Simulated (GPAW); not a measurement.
# Calculated records

### Work function of C/Ru(0001) at several levels

The cell holds 5 atoms: 4 Ru and 1 C. Its edges and angles: a = 2.700 Å, b = 2.700 Å, c = 24.178 Å, α = 90.0°, β = 90.0°, γ = 60.0°. Vacuum lies along c.

```xyz
5
Lattice="2.7000 0.0000 0.0000 1.3500 2.3383 0.0000 0.0000 0.0000 24.1776" Properties=species:S:1:pos:R:3
Ru    2.7000    1.5589    8.0000
Ru    0.0000    0.0000   10.1384
Ru    2.7000    1.5588   12.2758
Ru    0.0000   -0.0005   14.5830
C     1.3500   -0.7803   15.7357
```

```yaml
method: GPAW, PAW setups; slab in vacuum (and 2 further levels or steps)
program: GPAW 26.7.0
settings_of_one_run: mode pw, cutoff 500 eV, PBE, k mesh (13, 13), fermi-dirac smearing, smearing width 0.1 eV, nbands 160, dipole on, probe 5.8 Å
cost: 10 runs, 2 h in all on 1 thread of INTEL XEON PLATINUM 8581C at 2.10GHz (Emerald Rapids), shared host (the runs of this entry)
notes: The in-plane lattice was kept as typed, which isn’t the functional’s own and leaves some strain; spin-orbit coupling and temperature are left out.
work_function_upper_and_lower_face: 5.672 and 5.017 eV
dipole_along_the_normal: -0.0228 e Å
```

With plane waves and PBE the work function is 5.67 eV on the upper face and 5.02 eV on the lower. The two faces differ by 0.66 eV, the step that the slab's dipole makes (e p/(ε0 A) gives 0.65 eV), so the dipole layer is needed.

[Logs are printed without paths, hosts, clocks, repeated set-up lines and the standing remarks that a program may print on its own settings, such as how far it seeks lower states.]

[Hosts, paths, dates, database ids (printed as entryN), source tags and the programs' standing remarks are cut or masked in the printed files.]
